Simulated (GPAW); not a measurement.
Some values are withheld and marked by numbers in brackets.

### An In chain with CO on top of one atom: relaxation, then transmission at several levels

The cell holds 15 atoms: 13 In, 1 C and 1 O. Its edges and angles: a = 9.000 Å, b = 9.000 Å, c = 38.350 Å, α = 90.0°, β = 90.0°, γ = 90.0°. Regions: left lead, 6 atoms (6 In); channel, 3 atoms (1 In, 1 C and 1 O); right lead, 6 atoms (6 In). Vacuum lies along a and b. The structure is stacked along c, and the current runs across the ab planes.

| Quantity | Value |
| --- | --- |
| method | GPAW LCAO, PAW setups; Landauer transmission from Green's functions with principal layers (ASE), zero bias (and 2 further levels or steps) |
| program | GPAW 26.7.0 |
| settings of one run | DZP basis, PBE, grid spacing 0.18 Å, smearing width 0.1 eV, energies (-2, 2, 0.025) eV, broadening 0.0001 eV, 1×1×2 SCF mesh, 13 k-points along the leads, period 8.85 Å, temperature 300 K, bias (0.1, 0.2, 0.5, 1, 1.5, 2) V |
| cost | 7 runs, 28 min in all on 1 thread of Arm Neoverse V2, shared host (the runs of this entry) |
| notes | The leads kept an estimated spacing and the cell its length, so the junction may be under some tension or compression. The geometry comes from the orbital basis, which tends to overbind, and kept the symmetry of the start, so a structure of lower symmetry may lie lower. The run had no spin polarisation, so a magnetic state, which chains and small molecules with open shells often have, wasn’t tested. Spin-orbit coupling is left out, which matters for the heavy atoms here. The currents use the zero-bias T(E) throughout, which holds only while the bias is small against the distance to the nearest feature. |
| conductance | 1.68 G₀ |
| transmission at the Fermi level, mean of the spins | 1.70 |
| open channels of the lead there | 3 |

In the dzp basis the junction conducts 1.68 G₀ at 300 K, with T = 1.70 a spin at the Fermi level; the sz basis reaches that conductance within 10 %. Relaxation moved atoms by up to 0.63 Å and took the conductance from 1.77 to 1.68 G₀, as a ratio a larger change than the step from dzp to the minimal basis.

## Ballistic transport through a Ag chain with a Zn atom bridging one bond, from relaxation to T(E)

The cell holds 15 atoms: 14 Ag and 1 Zn. Its edges and angles: a = 9.000 Å, b = 9.000 Å, c = 37.440 Å, α = 90.0°, β = 90.0°, γ = 90.0°. Regions: left lead, 7 atoms (7 Ag); channel, 1 atom (1 Zn); right lead, 7 atoms (7 Ag). Vacuum lies along a and b. The structure is stacked along c, and the current runs across the ab planes.

- method: GPAW LCAO, PAW setups; Landauer transmission from Green's functions with principal layers (ASE), zero bias (and 2 further levels or steps)
- program: GPAW 26.7.0
- settings of one run: DZP basis, PBE, grid spacing 0.2 Å, smearing width 0.1 eV, energies (-2, 2, 0.025) eV, broadening 0.0001 eV, 1×1×2 SCF mesh, 11 k-points along the leads, period 10.64 Å, temperature 300 K, bias (0.1, 0.2, 0.5, 1, 1.5, 2) V
- cost: 7 runs, 10 min in all on 1 thread of Arm Neoverse V2, shared host (the runs of this entry)
- notes: The leads kept an estimated spacing and the cell its length, so the junction may be under some tension or compression. The geometry comes from the orbital basis, which tends to overbind, and kept the symmetry of the start, so a structure of lower symmetry may lie lower. The currents use the zero-bias T(E) throughout, which holds only while the bias is small against the distance to the nearest feature. Within about eight thermal energies of the Fermi level ln T(E) bends sharply from one computed energy to the next, or the lead’s channel count changes, so the thermal averages, above all the thermopower, rest on an interpolation that may be rough.
- conductance: 0.0413 G₀
- transmission at the Fermi level, mean of the spins: [1]

Fill in the bracketed values.

[1] transmission at the Fermi level, mean of the spins (Ag chain with a Zn atom bridging one bond): 0.0245. In the dzp basis the junction conducts 0.0413 G₀ at 300 K, with T = 0.0245 a spin at the Fermi level; the sz basis reaches that conductance within 10 %.

[Hosts, paths, dates, database ids (printed as entryN), source tags and the programs' standing remarks are cut or masked in the printed files.]
